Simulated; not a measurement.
# Calculated records

```
! title: Pd(111) / 6.0 Å vacuum / Pd(111) under bias
! method: plane-wave DFT, PBE, PAW files; density and current solved under bias between two reservoirs (Landauer), atoms on ideal sites; PAW set soft_1 (and 2 further levels or steps)
! program: unnamed code
! settings of one run: cutoff 420 eV, 8×8×1 k-mesh, Fermi-Dirac occupations, smearing width 0.1 eV, left face Pd(111), right face Pd(111), gap width 6 A, plane to plane, PAW set soft 1
! cost: 2 runs, 61 min in all on 4 threads of Arm Neoverse V2, shared host (the runs of this entry)
! notes: The program’s warnings: xc potential rough in thin density.
! conductance at 0 V: 6.3e12 S/m²
! current density at 0.3 V: 2.06e12 A/m²
! current density at 0.6 V: 4.56e12 A/m²
! current density at 1 V: 8.30e12 A/m²
! current density at 1.5 V: 1.34e13 A/m²
! current density at 2 V: 1.71e13 A/m²
! voltage drop at 2 V: 1.99 V
CELL_PARAMETERS angstrom
2.75050 0.00000 0.00000
-1.37525 2.38201 0.00000
0.00000 0.00000 64.91554
ATOMIC_POSITIONS crystal
Pd 0.00000 0.00000 0.10783
Pd 0.33333 0.66667 0.14243
Pd 0.66667 0.33333 0.17702
Pd 0.00000 0.00000 0.21162
Pd 0.33333 0.66667 0.24621
Pd 0.66667 0.33333 0.28081
Pd 0.00000 0.00000 0.31540
Pd 0.33333 0.66667 0.35000
Pd 0.66667 0.33333 0.38460
Pd 0.00000 0.00000 0.41919
Pd 0.33333 0.66667 0.45379
Pd 0.00000 0.00000 0.54621
Pd 0.33333 0.66667 0.58081
Pd 0.66667 0.33333 0.61540
Pd 0.00000 0.00000 0.65000
Pd 0.33333 0.66667 0.68460
Pd 0.66667 0.33333 0.71919
Pd 0.00000 0.00000 0.75379
Pd 0.33333 0.66667 0.78838
Pd 0.66667 0.33333 0.82298
Pd 0.00000 0.00000 0.85757
Pd 0.33333 0.66667 0.89217
```

[Logs are printed without paths, hosts, clocks, repeated set-up lines and the standing remarks that a program may print on its own settings, such as how far it seeks lower states.]

[Hosts, paths, dates, database ids (printed as entryN), source tags and the programs' standing remarks are cut or masked in the printed files.]
